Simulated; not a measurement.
# Br on Mg(0001), hcp start, 2x2 cell: work function, bands and core levels, part 2 of 3

Wanted: core-level shifts and unfolded surface bands for Br on Mg(0001), hcp start, 2x2 cell.

DFT, PBE, plane-wave PAW, default files, scalar-relativistic.

So far: Set-up; Bands by layer.

## Step 2: Bands by layer (continued)

Peaks of A(k,E) at the labelled points: for each region the eleven nearest the zero at most, each over 6 % of that point's highest, less those above the energy where the solved bands run out; weight and spread sum the levels within three half widths or 0.3 eV, so near peaks share levels. Peaks of the spectral function, the first 40 of 119 rows:

```
point  weight on  E (eV)  A (1/eV)  weight near the peak  rms spread of levels (eV)
    K      total    -4.6     0.962                 0.273                      0.054
    K      total   -3.96     0.921                 0.264                      0.063
    K      total   -0.66     1.216                 0.165                          0
    K      total   -0.26     10.97                 2.914                      0.022
    K      total    0.38     9.418                 2.539                      0.027
    K      total    0.66     1.975                  2.03                      0.102
    K      total     1.6     4.021                 1.173                      0.071
    K      total    2.24     6.865                 1.764                      0.017
    K      total    2.72     1.329                 0.339                      0.072
    K      total    2.86     1.111                 0.585                      0.158
    K      total    3.24      3.36                 1.015                      0.072
    K        top   -2.78     0.348                 0.092                      0.028
    K        top    -2.4     0.249                 0.056                          0
    K        top   -1.08     0.294                 0.076                      0.039
    K        top   -0.66     0.591                  0.13                          0
    K        top   -0.28     0.988                 0.246                      0.022
    K        top     0.4     2.778                  0.87                      0.093
    K        top    0.66     0.571                 0.604                      0.096
    K        top     1.6     1.296                 0.393                      0.075
    K        top    2.22     1.796                  0.45                      0.013
    K        top    2.72     0.363                 0.096                      0.074
    K        top    2.86     0.334                 0.198                      0.156
    K     middle   -0.26     5.712                 1.527                      0.021
    K     middle    0.38      1.72                 0.445                      0.028
    K     middle    0.68     0.569                 0.403                      0.124
    K     middle     1.6     1.176                 0.369                      0.079
    K     middle    2.24     2.642                 0.684                      0.016
    K     middle    2.72     0.408                 0.113                      0.075
    K     middle    2.86     0.394                 0.176                      0.149
    K     middle    3.24     0.979                 0.288                      0.069
    K     bottom   -0.26     4.284                  1.14                      0.023
    K     bottom    0.38     4.927                 1.304                      0.022
    K     bottom     1.6     1.548                 0.411                      0.057
    K     bottom    2.24     2.492                 0.629                      0.014
    K     bottom    2.72     0.557                 0.129                      0.065
    K     bottom    3.24      1.56                 0.446                      0.065
    Γ      total   -5.94     3.829                 0.942                          0
    Γ      total   -4.94     3.018                 0.751                          0
    Γ      total   -4.26       1.3                 0.909                      0.133
    Γ      total   -3.98     2.663                 0.909                      0.133
```

The DOS has structure finer than the step of the table below, so its rows give means over 1 eV, whole bins alone (the curve runs from -17.9 to 4.12 eV). Peaks (eV: height): total -4.4: 11.7, -0.8: 10.8, 2.3: 11.7, 2.9: 11.6; Mg 3s -3.8: 5.48, -2.9: 5.02, -2.5: 5.19, -1.7: 6.23; Mg 3p* -0.2: 6.29, 1.6: 9.10, 2.3: 9.72, 2.9: 10.5; Br 4p -4.4: 7.40; Br 4s -15.9: 6.62.

* holds the states left over by the projection beside any projected weight of its own. Table of DOS by E, zero at the Fermi level; means over each step; values in states/eV/cell:

```
E (eV)    total   Mg 3s  Mg 3p*    Br 4p    Br 4s
   -17        0       0       0        0        0
   -16     2.00  0.0905  3.9e-5  0.00361     1.90
   -15  0.00114  5.2e-5       0        0  0.00108
   -14        0       0       0        0        0
   -13        0       0       0        0        0
   -12        0       0       0        0        0
   -11        0       0       0        0        0
   -10        0       0       0        0        0
    -9        0       0       0        0        0
    -8        0       0       0        0        0
    -7    0.211   0.205  9.6e-4  0.00351   9.3e-4
    -6     2.40    2.18  0.0227    0.176   0.0182
    -5     5.25    3.33  0.0957     1.79   0.0287
    -4     6.98    3.84   0.269     2.86  0.00193
    -3     5.10    4.11   0.560    0.430  0.00427
    -2     6.43    4.76    1.43    0.237  0.00955
    -1     6.92    3.42    3.36    0.132  0.00741
     0     7.31    2.19    5.03   0.0878  0.00619
     1     7.83    2.32    5.44   0.0671  0.00444
     2     9.73    1.59    8.08   0.0534  0.00379
     3     9.63   0.978    8.60   0.0434  0.00325
```

Sums over each group's atoms; a table of it gives point samples, which can step over narrow peaks. The DOS of the group by E, zero at the Fermi level; values in states/eV:

```
E (eV)  other layers: Mg 3s  layer 3: Mg 3s  layer 2: Mg 3s  layer 1: Mg 3s  adsorbate: Br 4p  adsorbate: Br 4s
   -17                    0               0               0               0                 0                 0
   -16               2.2e-6          3.7e-5          6.8e-4           0.193           0.00772              4.06
   -15                    0               0               0               0                 0                 0
   -14                    0               0               0               0                 0                 0
   -13                    0               0               0               0                 0                 0
   -12                    0               0               0               0                 0                 0
   -11                    0               0               0               0                 0                 0
   -10                    0               0               0               0                 0                 0
    -9                    0               0               0               0                 0                 0
    -8                    0               0               0               0                 0                 0
    -7               9.8e-4         0.00346         0.00369         0.00123            1.5e-4            4.3e-5
    -6                0.255           0.547           0.546           0.364            0.0979            0.0131
    -5                0.707           0.977           0.987            1.18              1.43            0.0281
    -4                0.952            1.08            1.16           0.281              1.29            8.8e-4
    -3                 1.45            1.15            1.27           0.962             0.439           0.00345
    -2                 1.19           0.824           0.969            1.04             0.215           0.00625
    -1                0.908           0.868           0.831           0.941            0.0936           0.00277
     0                0.653           0.669           0.684           0.682            0.0846           0.00607
     1                0.835           0.767           0.721           0.868            0.0773           0.00680
     2                0.366           0.387           0.430           0.360            0.0493           0.00369
     3                0.222           0.122           0.129           0.299            0.0482           0.00425
```

Simulated valence spectra by photon energy, shown to 13 eV, since a deeper line would dwarf them at some energies; the 100 % can be that line's tail at the edge; this run's widths, added to any smearing of the DOS itself: Gaussian 0.2 eV, Lorentzian 0.1 eV. The intensity by binding energy, zero at the Fermi level; values in % of the maximum within 13 eV:

```
binding energy (eV)  21.2 eV  40.8 eV  1253.6 eV  1486.7 eV  5950 eV
                 -1   0.0963    0.159      0.191      0.192    0.237
                  0     1.41     4.03       4.52       4.52     5.72
                  1     3.12     8.13       10.4       10.5     13.6
                  2     5.43     9.88       13.7       13.9     17.8
                  3     9.63     13.3       18.1       18.3     22.5
                  4     33.9     34.9       38.3       38.5     41.0
                  5     29.2     32.3       35.3       35.4     38.9
                  6     3.33     5.04       7.27       7.36     9.60
                  7    0.316    0.401      0.527      0.532    0.658
                  8    0.138    0.162      0.197      0.199    0.244
                  9   0.0819   0.0977      0.124      0.125    0.165
                 10   0.0546   0.0680     0.0939     0.0958    0.141
                 11   0.0392   0.0529     0.0841     0.0866    0.145
                 12        -   0.0466     0.0908     0.0945    0.182
```

Maxima picked by a test of local sharpness, so broad peaks and shoulders can be missing; peaks within 0.45 eV of a curve's cut are left out. Valence peaks, by row:

```
photon energy (eV)  binding energy (eV)  height (% of the maximum within 13 eV)  main shell  its share (%)
              21.2                 4.35                                     100       Br 4p          98.91
              21.2                  1.7                                   5.914       Br 4p          73.66
              21.2                 0.75                                   4.035       Br 4p          69.97
              40.8                 15.9                                   27.18       Br 4s          96.84
              40.8                  4.4                                     100       Br 4p          94.63
              40.8                  2.5                                   11.29       Br 4p          48.33
              40.8                  1.7                                   11.92       Mg 3s          55.55
              40.8                  0.8                                   10.24       Mg 3s          50.66
              40.8                  0.2                                   6.786       Mg 3s          41.45
              1254                 15.9                                     111       Br 4s          99.26
              1254                  4.4                                     100       Br 4p          90.93
              1254                 3.15                                   19.04       Br 4p          49.76
              1254                  2.5                                   15.73       Mg 3s          64.41
              1254                  1.7                                   16.82       Mg 3s          72.97
              1254                  0.8                                   12.37       Mg 3s          73.04
              1254                  0.2                                   7.599       Mg 3s          70.46
              1487                 15.9                                   118.5       Br 4s          99.32
              1487                  4.4                                     100       Br 4p          90.79
              1487                 3.15                                   19.22       Mg 3s          49.92
              1487                  2.5                                   15.92       Mg 3s          64.89
              1487                  1.7                                   17.02       Mg 3s          73.48
              1487                  0.8                                   12.44       Mg 3s           73.9
              1487                  0.2                                   7.603       Mg 3s          71.68
              5950                 15.9                                   294.3       Br 4s          99.68
              5950                  4.4                                     100       Br 4p          87.14
              5950                  3.1                                   23.18       Mg 3s          61.51
              5950                  2.5                                   20.32       Mg 3s           71.9
              5950                  1.7                                   22.22       Mg 3s          79.19
              5950                  0.8                                   15.95       Mg 3s          80.37
              5950                  0.2                                   9.617       Mg 3s          79.33
```

From the Fermi level. Planar mean, electrostatic potential against z:

```
z (Å)  planar mean, electrostatic potential (eV)
  0.0                                       4.00
  0.5                                       3.92
  1.0                                       3.84
  1.5                                       3.77
  2.0                                       3.77
  2.5                                       3.77
  3.0                                       3.77
  3.5                                       3.77
  4.0                                       3.76
  4.5                                       3.73
  5.0                                       3.63
  5.5                                       3.33
  6.0                                       2.49
  6.5                                      0.289
  7.0                                      -5.31
  7.5                                      -11.9
  8.0                                      -5.17
  8.5                                      0.138
  9.0                                      0.586
  9.5                                      -3.54
 10.0                                      -11.4
 10.5                                      -6.89
 11.0                                     -0.328
 11.5                                      0.906
 12.0                                      -1.96
 12.5                                      -10.2
 13.0                                      -8.97
 13.5                                      -1.19
 14.0                                      0.979
 14.5                                     -0.918
 15.0                                      -8.24
 15.5                                      -10.9
 16.0                                      -3.12
 16.5                                      0.334
 17.0                                     -0.827
 17.5                                     -0.910
 18.0                                       1.91
 18.5                                       3.72
 19.0                                       4.07
 19.5                                       4.15
 20.0                                       4.17
 20.5                                       4.17
 21.0                                       4.17
 21.5                                       4.17
 22.0                                       4.17
 22.5                                       4.17
 23.0                                       4.17
 23.5                                       4.17
 24.0                                       4.09
```

The intensity has structure finer than the step of the table below, so its rows give means over 1 eV, whole bins alone (the curve runs from -17.9 to 1.43 eV). Peaks (eV: height): Br K-beta valence -4.4: 100.0; Br K-beta valence, E along x -4.3: 107; Br K-beta valence, E along y -4.3: 107; Br K-beta valence, E along z -4.8: 90.2; Br L3-N1 -15.9: 99.7.

Shapes are the site's partial DOS without matrix elements, which overweights lines from ligand s bands. The intensity by emission energy less the core level's binding energy, zero at the Fermi level; means over each step; values in % of the unpolarised maximum:

```
emission energy less the core level's binding energy (eV)  Br K-beta valence  Br K-beta valence, E along x  Br K-beta valence, E along y  Br K-beta valence, E along z  Br L3-N1  Mg L2,3
                                                      -17               1.25                          1.19                          1.19                          1.37      28.1   0.0150
                                                      -16               1.49                          1.40                          1.40                          1.67      85.6     1.68
                                                      -15               1.74                          1.66                          1.66                          1.90      37.6   0.0896
                                                      -14               2.08                          2.02                          2.02                          2.21      9.54   7.5e-4
                                                      -13               2.57                          2.50                          2.50                          2.70      4.06   8.5e-4
                                                      -12               3.26                          3.17                          3.17                          3.45      2.24  0.00106
                                                      -11               4.30                          4.15                          4.15                          4.59      1.44  0.00138
                                                      -10               5.92                          5.67                          5.67                          6.42      1.02  0.00192
                                                       -9               8.68                          8.20                          8.20                          9.63     0.785  0.00293
                                                       -8               13.9                          12.8                          12.8                          16.0     0.694  0.00584
                                                       -7               24.9                          22.4                          22.4                          30.0     0.879     5.08
                                                       -6               49.3                          44.7                          44.7                          58.5      1.75     40.9
                                                       -5               86.3                          86.2                          86.2                          86.4      2.02     66.8
                                                       -4               92.8                           100                           100                          78.4      1.02     74.8
                                                       -3               61.2                          65.1                          65.1                          53.5     0.802     82.7
                                                       -2               36.1                          36.9                          36.9                          34.5     0.907     90.8
                                                       -1               22.2                          22.1                          22.1                          22.4     0.782     68.5
                                                        0               13.7                          13.4                          13.4                          14.1     0.488     24.1
```

Sums over each group's atoms; left-over states aren't shared out by site. Site centres, by row:

```
       group  element  shell  occupied states  centre of occupied part (eV)  centre up to the window's top (eV)
   adsorbate       Br     4s            1.978                        -15.47                              -15.33
   adsorbate       Br     4p            5.679                        -4.171                              -3.938
     layer 1       Mg     3s            5.443                        -3.274                               -1.91
     layer 2       Mg     3s            5.895                        -3.207                               -2.22
     layer 3       Mg     3s            5.938                        -3.203                              -2.232
other layers       Mg     3s            5.791                        -2.937                              -1.838
```

Shapes are the site's partial DOS without matrix elements, which overweights lines from ligand s bands. Emission peaks, by row:

```
                        line  energy (eV)  height (%)
           Br K-beta valence         -4.4         100
Br K-beta valence, E along x         -4.3       106.8
Br K-beta valence, E along y         -4.3       106.8
Br K-beta valence, E along z        -4.75       90.21
                    Br L3-N1        -15.9         100
                     Mg L2,3         -5.6        57.3
                     Mg L2,3        -4.65        75.8
                     Mg L2,3         -3.8        82.3
                     Mg L2,3         -2.9       89.64
                     Mg L2,3         -1.7         100
                     Mg L2,3         -0.9       70.57
```

The spectra weight each projected shell by its atomic cross section (Dirac–Hartree–Slater) and angular factor, for linear light with the analyser at 10° from the polarisation. Broadening, on top of any smearing of the DOS itself: a Gaussian of 0.2 eV and a Lorentzian of 0.1 eV plus 0 times the binding energy (full widths), Fermi edge at 20 K. Each atom is damped by exp[−depth/(λ cos θ)], θ = 60° from the normal, λ from the universal curve. Curves are cut 10 eV under the photon energy, above any shell that the free atom's threshold puts out of reach, or at the lower edge of the window: 11.2 eV at 21.2 eV, 17.9 eV at 40.8 eV, 17.9 eV at 1253.6 eV, 17.9 eV at 1486.7 eV and 17.9 eV at 5950 eV. A star in tables and legends marks shells that hold the states left over by the projection (21.2 % of the filled ones), a stand-in for orbitals that the files don't project on. Dipole terms alone, which is rough above 3 keV; no background, satellites or final-state effects.

Cost of the run (SCF, states at listed k-points, fields at the nuclei and DOS, PBE, Mg16Br, 17 atoms, k-mesh 6×6×1, cutoff 420 eV): 50 s of wall time on 8 threads of Intel Xeon Platinum 8375C at 2.90GHz (Ice Lake), shared host.

(Continued in part 3 of 3.)

[Logs are printed without paths, hosts, clocks, repeated set-up lines and the standing remarks that a program may print on its own settings, such as how far it seeks lower states.]

[Hosts, paths, dates, database ids (printed as entryN), source tags and the programs' standing remarks are cut or masked in the printed files.]

[Maps of the electrostatic potential energy from the program leave out the sawtooth potential of an applied field or a dipole correction, so their vacuum need not be flat; work functions include it.]
